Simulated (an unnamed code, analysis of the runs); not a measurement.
# linear C chain: one bond drawn out

Aim: how does the conductance of a linear C chain fall as one bond is opened?

Program: the unnamed code. Level of theory: DFT PBEsol, plane waves, PAW; relaxation of a chain's period, in the first sound run; inputs show where later runs differ. Results are calculated unless marked as measured.

Most raw output is cut from this account.

### Step 1. The structure

The cell holds 1 atom: 1 C. Its edges and angles: a = 7.500 Å, b = 7.500 Å, c = 1.414 Å, α = 90.0°, β = 90.0°, γ = 90.0°. Vacuum lies along a and b. The structure's axis is c.

Structure file:

```cif
data_structure
_symmetry_space_group_name_H-M 'P 1'
_symmetry_Int_Tables_number 1
_cell_length_a 7.5000
_cell_length_b 7.5000
_cell_length_c 1.4136
_cell_angle_alpha 90.000
_cell_angle_beta 90.000
_cell_angle_gamma 90.000
_cell_volume 79.52
loop_
_atom_site_label
_atom_site_type_symbol
_atom_site_fract_x
_atom_site_fract_y
_atom_site_fract_z
_atom_site_occupancy
C1 C 0.50000 0.50000 0.00000 1
```

### Step 2. The relaxed wire

Band widths follow the bond lengths, so the chain is relaxed first. The atoms and the third cell vector are free; the box across stays fixed as vacuum. Moments are seeded so that a magnetic state can form if it lies lower. A Fermi-Dirac smearing is set since the result may be a metal. The pressure printed is a third of the stress's trace over the whole box, vacuum included; only the stress along the axis is relaxed.

Input file input.yaml:

```yaml
crystal:
  lattice:
    - [7.5, 0.0, 0.0]
    - [0.0, 7.5, 0.0]
    - [0.0, 0.0, 1.4136]
  atoms:
    - { symbol: C, position: [0.5, 0.5, 0.0], spin: 0.3 }
magnetization:
  spin_polarized: true
kpoints:
  mp_grid: { grid: [1, 1, 57] }
scf:
  occupations: { method: fermi_dirac, width: 0.05 }
hamiltonian:
  xc: pbesol
relax:
  cell: { fix: [a, b, alpha, beta, gamma] }
  max_steps: 60
```

Launch:

```bash
dft run input.yaml --threads 4 --pin off --max-ram 8192MiB --backend cpu --events-out ev --progress --plain --runs-dir out
```

Wall time 9.1 s (4 threads of AMD EPYC 9R14 (Zen 4), shared host); peak memory 0.43 GiB; 12 s of CPU time.

The steps of the relaxation:

```csv
step,energy less that of the first step (eV),largest force component (eV/Å),pressure (GPa),volume (Å³)
1,0.0000,0.0000,-6.72,79.52
2,-0.3937,0.0000,-3.86,75.64
3,-0.5312,0.0000,0.43,71.76
4,-0.5323,0.0000,0.01,72.08
5*,-0.5309,0.0000,-0.01,72.08
6,-0.5309,0.0000,0.01,72.06
7*,-0.5309,0.0000,0.01,72.06
```

Relaxation steps marked * repeat the geometry before them on a plane-wave basis chosen anew for their cell, so energy and pressure can jump there.

```csv
cell as run,before,after,change
c (Å),1.414,1.281,-9.4 %
```

The relaxed structure:

```xyz
1
Lattice="7.5000 0.0000 0.0000 0.0000 7.5000 0.0000 0.0000 0.0000 1.2811" Properties=species:S:1:pos:R:3
C     3.7500    3.7500    0.0000
```

This step gave:

* energy at zero smearing: -245.5850 eV
* cell length along the wire: 1.281 Å

The cell's length comes to 1.281 Å with no moment.

### Step 3. The wire at its relaxed period

This step: DFT PBEsol, plane waves, PAW; channels and complex bands of a perfect chain (unnamed code).

At the relaxed period the Bloch states of the perfect chain are found at each energy: those that move forward count the open channels, and those that decay describe how a disturbance dies away inside the wire itself. An energy step of 0.035 eV is under the 0.039 eV that the program asks for its thermal average at 300 K.

input.yaml, the sections that differ from step 2:

```yaml
crystal:
  lattice:
    - [7.5, 0.0, 0.0]
    - [0.0, 7.5, 0.0]
    - [0.0, 0.0, 1.2811296265]
  atoms:
    - { symbol: C, position: [0.5, 0.5, 0.0] }
kpoints:
  mp_grid: { grid: [1, 1, 63] }
output:
  transmission:
    e_range: [-2, 2]
    de: 0.035
    kmesh: [1, 1]
    reduced_basis: true
    leads: [[0, 0]]
# scf, hamiltonian: as in step 2
# magnetization: removed
# relax: removed
```

It took 2.8 s on 4 threads; peak memory 0.48 GiB.

This step gave:

```yaml
energy_at_zero_smearing: -245.5856 eV
channels_at_the_energy_nearest_the_fermi_level_one_spin: 2
conductance_of_the_lead_as_this_run_defines_it: 2.000 G₀
band_gap: 0 eV
```

The open channels of the lead, one spin stays at 2 for energy from -2 to 1.99 eV.

The slowest values at each energy, most degenerate partners merged, listed up to 1.5 1/Å. The Im kz of the slowest decaying states by energy, zero at the Fermi level:

```csv
energy (eV),decay 1 (Å⁻¹),decay 2 (Å⁻¹),decay 3 (Å⁻¹),decay 4 (Å⁻¹)
-2.000,0.877,1.28,1.48,-
-1.790,0.879,1.26,1.46,-
-1.615,0.880,1.24,1.44,1.49
-1.405,0.881,1.22,1.42,1.47
-1.195,0.882,1.19,1.40,1.45
-0.985,0.882,1.17,1.38,1.43
-0.810,0.881,1.15,1.37,1.42
-0.600,0.881,1.13,1.35,1.40
-0.390,0.879,1.10,1.33,1.38
-0.215,0.878,1.08,1.31,1.36
-0.005,0.876,1.05,1.29,1.34
0.205,0.873,1.02,1.26,1.32
0.415,0.870,0.996,1.24,1.30
0.590,0.868,0.972,1.22,1.28
0.800,0.864,0.943,1.20,1.26
1.010,0.859,0.912,1.18,1.24
1.185,0.856,0.886,1.16,1.22
1.395,0.850,0.853,1.13,1.20
1.605,0.819,0.845,1.11,1.17
1.815,0.784,0.839,1.09,1.15
```

By hand: the program gives 2.7549 × 10^14 S/m² over the cell's cross-section of 56.25 Å² = 5.625 × 10^-19 m², so one cell conducts 1.550 × 10^-4 S. Divided by G0 = 2e²/h = 7.748 × 10^-5 S this is 2.00 G0, a resistance of 6.45 kΩ.

At the computed energy nearest the Fermi level there are 2 channels a spin, and the thermal average gives 2.00 G₀.

### Step 4. Transmission, stretch of the bond -0.2 Å, k-mesh 1×1×6

This step: DFT PBEsol, plane waves, PAW; transmission of a junction in a chain (unnamed code).

System of this step: linear C chain. The cell holds 16 atoms: 16 C. Cell: a = 7.500 Å, b = 7.500 Å, c = 20.298 Å, α = 90.0°, β = 90.0°, γ = 90.0°. Vacuum lies along a and b. The structure's axis is c.

The cell is now read as a scatterer between two semi-infinite leads, named by two sites one period apart. The scattering states in its self-consistent potential are matched to the leads' states at each energy. One point across is taken, as for a wire in vacuum.

Input file input.yaml:

```yaml
crystal:
  lattice:
    - [7.5, 0.0, 0.0]
    - [0.0, 7.5, 0.0]
    - [0.0, 0.0, 20.2980740246]
  atoms:
    - { symbol: C, position: [0.5, 0.5, 0.0] }
    - { symbol: C, position: [0.5, 0.5, 0.063115822] }
    - { symbol: C, position: [0.5, 0.5, 0.126231644] }
    - { symbol: C, position: [0.5, 0.5, 0.189347466] }
    - { symbol: C, position: [0.5, 0.5, 0.252463288] }
    - { symbol: C, position: [0.5, 0.5, 0.31557911] }
    - { symbol: C, position: [0.5, 0.5, 0.378694932] }
    - { symbol: C, position: [0.5, 0.5, 0.441810754] }
    - { symbol: C, position: [0.5, 0.5, 0.495073424] }
    - { symbol: C, position: [0.5, 0.5, 0.558189246] }
    - { symbol: C, position: [0.5, 0.5, 0.621305068] }
    - { symbol: C, position: [0.5, 0.5, 0.68442089] }
    - { symbol: C, position: [0.5, 0.5, 0.747536712] }
    - { symbol: C, position: [0.5, 0.5, 0.810652534] }
    - { symbol: C, position: [0.5, 0.5, 0.873768356] }
    - { symbol: C, position: [0.5, 0.5, 0.936884178] }
kpoints:
  mp_grid: { grid: [1, 1, 6] }
scf:
  occupations: { method: fermi_dirac, width: 0.05 }
hamiltonian:
  xc: pbesol
output:
  transmission:
    e_range: [-2, 2]
    de: 0.035
    kmesh: [1, 1]
    reduced_basis: true
    leads: [[15, 0]]
  dos: { projected: true, e_range: [-4, 3] }
  write_potential: true
  write_density: true
  volumetric_format: npy
```

Run time: 9.8 s. Hardware: 4 threads; peak memory 1.7 GiB; 34 s of CPU time.

Numbers from this step:

```
energy at zero smearing                                      : -3927.4523 eV
transmission at the energy nearest the Fermi level, one spin : 1.874
step of the lead's Hamiltonian                               : 1.8 meV
conductance of the junction                                  : 1.874 G₀
```

Table of transmission, one spin by energy, zero at the Fermi level:

```csv
energy (eV),"transmission, one spin"
-2.000,1.76
-1.895,1.77
-1.790,1.77
-1.685,1.78
-1.615,1.78
-1.510,1.79
-1.405,1.80
-1.300,1.80
-1.195,1.81
-1.090,1.82
-0.985,1.83
-0.915,1.84
-0.810,1.85
-0.705,1.85
-0.600,1.86
-0.495,1.86
-0.390,1.87
-0.285,1.87
-0.215,1.87
-0.110,1.87
-0.075,1.87
-0.005,1.87
0.100,1.87
0.205,1.87
0.310,1.87
0.415,1.86
0.485,1.86
0.590,1.86
0.695,1.85
0.800,1.85
0.905,1.84
1.010,1.84
1.115,1.83
1.185,1.83
1.290,1.83
1.395,1.82
1.500,1.82
1.605,1.82
1.710,1.81
1.815,1.81
1.885,1.81
```

The open channels of the lead, one spin stays at 2 for energy from -2 to 1.99 eV.

Projected DOS an atom over height of the atomic layer and energy from the Fermi level. Layers: C C C C C C C C C C C C C C C C (hydrogen named only where alone); broadened by a Gaussian of 0.15 eV, since few k-points sample the long cell.

Values in states/eV, 22 rows by 16 columns, each cell a mean:
```
0.097 0.085 0.108 0.074 0.120 0.064 0.127 0.063 0.063 0.127 0.064 0.120 0.074 0.108 0.085 0.097
0.205 0.127 0.274 0.077 0.304 0.075 0.285 0.115 0.115 0.285 0.075 0.304 0.077 0.274 0.127 0.205
0.218 0.169 0.263 0.134 0.288 0.124 0.288 0.135 0.135 0.288 0.124 0.288 0.134 0.263 0.169 0.218
0.205 0.180 0.229 0.158 0.248 0.144 0.260 0.136 0.136 0.260 0.144 0.248 0.158 0.229 0.180 0.205
0.216 0.197 0.236 0.178 0.254 0.161 0.270 0.148 0.148 0.270 0.161 0.254 0.178 0.236 0.197 0.216
0.151 0.139 0.163 0.127 0.175 0.115 0.188 0.104 0.104 0.188 0.115 0.175 0.127 0.163 0.139 0.151
0.161 0.148 0.173 0.135 0.187 0.124 0.201 0.106 0.106 0.201 0.124 0.187 0.135 0.173 0.148 0.161
0.231 0.210 0.253 0.190 0.272 0.174 0.291 0.152 0.152 0.291 0.174 0.272 0.190 0.253 0.210 0.231
0.232 0.198 0.263 0.172 0.286 0.157 0.299 0.150 0.150 0.299 0.157 0.286 0.172 0.263 0.198 0.232
0.255 0.184 0.321 0.134 0.354 0.124 0.347 0.153 0.153 0.347 0.124 0.354 0.134 0.321 0.184 0.255
0.179 0.128 0.227 0.090 0.254 0.082 0.248 0.106 0.106 0.248 0.082 0.254 0.090 0.227 0.128 0.179
0.155 0.240 0.089 0.269 0.099 0.219 0.177 0.124 0.124 0.177 0.219 0.099 0.269 0.089 0.240 0.155
0.230 0.358 0.136 0.391 0.166 0.304 0.283 0.179 0.179 0.283 0.304 0.166 0.391 0.136 0.358 0.230
0.233 0.370 0.152 0.360 0.240 0.230 0.360 0.167 0.167 0.360 0.230 0.240 0.360 0.152 0.370 0.233
0.196 0.368 0.107 0.326 0.253 0.147 0.381 0.136 0.136 0.381 0.147 0.253 0.326 0.107 0.368 0.196
0.192 0.147 0.192 0.197 0.131 0.212 0.184 0.117 0.117 0.184 0.212 0.131 0.197 0.192 0.147 0.192
0.364 0.126 0.418 0.298 0.160 0.439 0.233 0.203 0.203 0.233 0.439 0.160 0.298 0.418 0.126 0.364
0.407 0.159 0.414 0.396 0.174 0.407 0.382 0.189 0.189 0.382 0.407 0.174 0.396 0.414 0.159 0.407
0.338 0.125 0.322 0.354 0.127 0.298 0.372 0.131 0.131 0.372 0.298 0.127 0.354 0.322 0.125 0.338
0.186 0.344 0.279 0.142 0.274 0.355 0.175 0.170 0.170 0.175 0.355 0.274 0.142 0.279 0.344 0.186
0.245 0.602 0.466 0.173 0.414 0.591 0.308 0.241 0.241 0.308 0.591 0.414 0.173 0.466 0.602 0.245
0.233 0.634 0.569 0.187 0.311 0.654 0.488 0.180 0.180 0.488 0.654 0.311 0.187 0.569 0.634 0.233
```
Columns: height of the atomic layer (Å) from 0 to 19.0 (not evenly spaced); rows upwards: energy from the Fermi level (eV) from -3.98 to 1.47.

By hand: the program gives 2.5810 × 10^14 S/m² over the cell's cross-section of 56.25 Å² = 5.625 × 10^-19 m², so one cell conducts 1.452 × 10^-4 S. Divided by G0 = 2e²/h = 7.748 × 10^-5 S this is 1.87 G0, a resistance of 6.89 kΩ.

The conductance is 1.87 G₀, with 2 channels a spin open in the lead. The lead's Hamiltonian steps by 1.8 meV, which the program lets pass, though it counts in the error estimate.

### Step 5. The open system, stretch of the bond 0.3 Å, k-mesh 1×1×6

The bond is now opened by 0.3 Å, the other bonds kept.

The cell differs from the one that the last finished run ended in (c 20.298 → 20.798 Å).

input.yaml, the sections that differ from step 4:

```yaml
crystal:
  lattice:
    - [7.5, 0.0, 0.0]
    - [0.0, 7.5, 0.0]
    - [0.0, 0.0, 20.7980740246]
  atoms:
    - { symbol: C, position: [0.5, 0.5, 0.0] }
    - { symbol: C, position: [0.5, 0.5, 0.061598474] }
    - { symbol: C, position: [0.5, 0.5, 0.123196948] }
    - { symbol: C, position: [0.5, 0.5, 0.184795423] }
    - { symbol: C, position: [0.5, 0.5, 0.246393897] }
    - { symbol: C, position: [0.5, 0.5, 0.307992371] }
    - { symbol: C, position: [0.5, 0.5, 0.369590845] }
    - { symbol: C, position: [0.5, 0.5, 0.43118932] }
    - { symbol: C, position: [0.5, 0.5, 0.507212206] }
    - { symbol: C, position: [0.5, 0.5, 0.56881068] }
    - { symbol: C, position: [0.5, 0.5, 0.630409155] }
    - { symbol: C, position: [0.5, 0.5, 0.692007629] }
    - { symbol: C, position: [0.5, 0.5, 0.753606103] }
    - { symbol: C, position: [0.5, 0.5, 0.815204577] }
    - { symbol: C, position: [0.5, 0.5, 0.876803052] }
    - { symbol: C, position: [0.5, 0.5, 0.938401526] }
# kpoints, scf, hamiltonian, output: as in step 4
```

Elapsed: 9.7 s, on 4 threads; peak memory 1.7 GiB; 34 s of CPU time.

Numbers from this step:

| Property | Result |
| --- | --- |
| energy at zero smearing | -3927.7628 eV |
| transmission at the energy nearest the Fermi level, one spin | 1.704 |
| step of the lead's Hamiltonian | 2.5 meV |
| conductance of the junction | 1.704 G₀ |

Table of transmission, one spin by energy, zero at the Fermi level:

```csv
energy (eV),"transmission, one spin"
-2.000,1.47
-1.895,1.48
-1.790,1.49
-1.685,1.50
-1.615,1.51
-1.510,1.52
-1.405,1.53
-1.300,1.55
-1.195,1.57
-1.090,1.59
-0.985,1.61
-0.915,1.62
-0.810,1.64
-0.705,1.65
-0.600,1.67
-0.495,1.68
-0.390,1.69
-0.285,1.70
-0.215,1.70
-0.110,1.70
-0.005,1.70
0.100,1.70
0.205,1.70
0.310,1.70
0.415,1.69
0.485,1.69
0.590,1.68
0.695,1.67
0.800,1.66
0.905,1.66
1.010,1.65
1.115,1.64
1.185,1.64
1.290,1.63
1.395,1.63
1.500,1.62
1.605,1.62
1.710,1.62
1.815,1.62
1.885,1.62
```

Projected DOS an atom over height of the atomic layer and energy from the Fermi level. Layers: C C C C C C C C C C C C C C C C (hydrogen named only where alone); broadened by a Gaussian of 0.15 eV, since few k-points sample the long cell.

Ten even steps from '_' (0.027 states/eV) to '@' (0.658 states/eV), each cell a mean:
```
____________....________________
::__--__--__----__--__--__::....
==..==..++..++++..++..==..==::::
--::==..==..====..==..==::--::::
--::--::==..====..==::--::------
........::__::::__::............
....::..::__::::__::..::........
--::==::==..++++..==::==::------
==::==..++..++++..++..==::==----
==..++__++__++++__++__++..==::::
......__::__::::__::__..........
..==__==..::----::..==__==..----
::##..**----****----**..##::++++
..##..++++..####..++++..##..++++
__--__::::__----__::::__--__::::
==..--==__--------__==--..==....
%%::==%%..**####**..%%==::%%----
##::--##::--####--::##--::##::::
::..--::..--------..::--..::::::
..==@@--::%%****%%::--@@==..####
..==@@==..##%%%%##..==@@==..%%%%
__..--..__::----::__..--..__::::
```
Columns: height of the atomic layer (Å) from 1.28 to 20.8 (not evenly spaced); rows upwards: energy from the Fermi level (eV) from -3.98 to 1.47.

The conductance is 1.70 G₀, with 2 channels a spin open in the lead. The conductance is 0.91 times that of the last run that gave one. The lead's Hamiltonian steps by 2.5 meV, which the program lets pass, though it counts in the error estimate.

### Step 6. Conductance and thermopower from T(E)

This step: Landauer integrals over the computed T(E), interpolated linearly between its energies (analysis of the runs above).

Conductance and thermopower are moments of T(E) over the thermal window; sliding the window along E stands for a gate that leaves T(E) rigid.

This step gave:

| Item | Value |
| --- | --- |
| conductance at 300 K, interpolated from T(E) | 1.704 G₀ |
| thermopower at 300 K | -0.01001 μV/K |
| Lorenz number over L0 | 0.9990 |

T(E) held rigid; rough near sharp steps of T(E). The conductance at 300 K by shift of the leads' level:

shift of the leads' level (eV), conductance at 300 K (G₀) and a bar from the least value:
```
    -1.65       1.50 
    -1.55       1.51 ##
    -1.45       1.53 ####
    -1.40       1.54 #####
    -1.30       1.55 #######
    -1.20       1.57 ##########
    -1.10       1.59 ############
    -1.05       1.59 ##############
    -0.95       1.61 ################
    -0.85       1.63 ###################
    -0.75       1.64 #####################
    -0.65       1.66 #######################
    -0.60       1.67 ########################
    -0.50       1.68 ##########################
    -0.40       1.69 ###########################
    -0.30       1.69 #############################
    -0.20       1.70 #############################
    -0.15       1.70 ##############################
    -0.05       1.70 ##############################
     0.05       1.70 ##############################
     0.15       1.70 ##############################
     0.20       1.70 ##############################
     0.30       1.70 #############################
     0.40       1.69 ############################
     0.50       1.69 ###########################
     0.60       1.68 ##########################
     0.65       1.68 ##########################
     0.75       1.67 #########################
     0.85       1.66 ########################
     0.95       1.65 #######################
     1.05       1.65 ######################
     1.10       1.64 #####################
     1.20       1.64 ####################
     1.30       1.63 ###################
     1.40       1.63 ###################
     1.45       1.63 ##################
     1.55       1.62 ##################
     1.65       1.62 #################
```

T(E) held rigid; rough near sharp steps of T(E). Thermopower at 300 K against shift of the leads' level:

shift of the leads' level (eV), thermopower at 300 K (μV/K) and a bar from the least value:
```
     -1.6     -0.586 ######
     -1.4     -0.733 ##
     -1.2     -0.811 
     -1.0     -0.799 
     -0.8     -0.706 ###
     -0.6     -0.554 #######
     -0.4     -0.371 ############
     -0.2     -0.183 #################
      0.0     -0.010 #####################
      0.2      0.135 #########################
      0.4      0.242 ############################
      0.6      0.306 #############################
      0.8      0.327 ##############################
      1.0      0.308 #############################
      1.2      0.257 ############################
      1.4      0.188 ##########################
      1.6      0.111 ########################
```

The two levels move by half the bias each and T(E) is held rigid. Table of current from the zero-bias T(E) by bias:

```csv
bias (V),current from the zero-bias T(E) (μA)
0.000,0
0.100,13.2
0.200,26.4
0.300,39.6
0.400,52.8
0.500,65.9
0.600,79.1
0.700,92.2
0.800,105
0.900,118
1.000,131
1.100,144
1.200,157
1.300,170
1.400,183
1.500,196
1.600,209
1.700,222
1.800,234
1.900,247
2.000,260
```

By hand, Mott's formula: S = −(π²k²T/3e) d ln T/dE, and π²k²T/3e = 7.33 μV/K × eV at 300 K. The computed T is 1.70 at -0.075 eV and 1.70 at +0.065 eV, so d ln T/dE ≈ 0.00184 per eV and S ≈ -0.0135 μV/K, against -0.0100 from the integrals.

The thermopower is -0.0100 μV/K. The Lorenz ratio is 1.00, where the Wiedemann-Franz law gives 1. Moving the level by up to 0.1 eV either way gives -0.094 to 0.066 μV/K.

[end of part 1 of 3]

[Logs are printed without paths, hosts, clocks, repeated set-up lines and the standing remarks that a program may print on its own settings, such as how far it seeks lower states.]

[Hosts, paths, dates, database ids (printed as entryN), source tags and the programs' standing remarks are cut or masked in the printed files.]
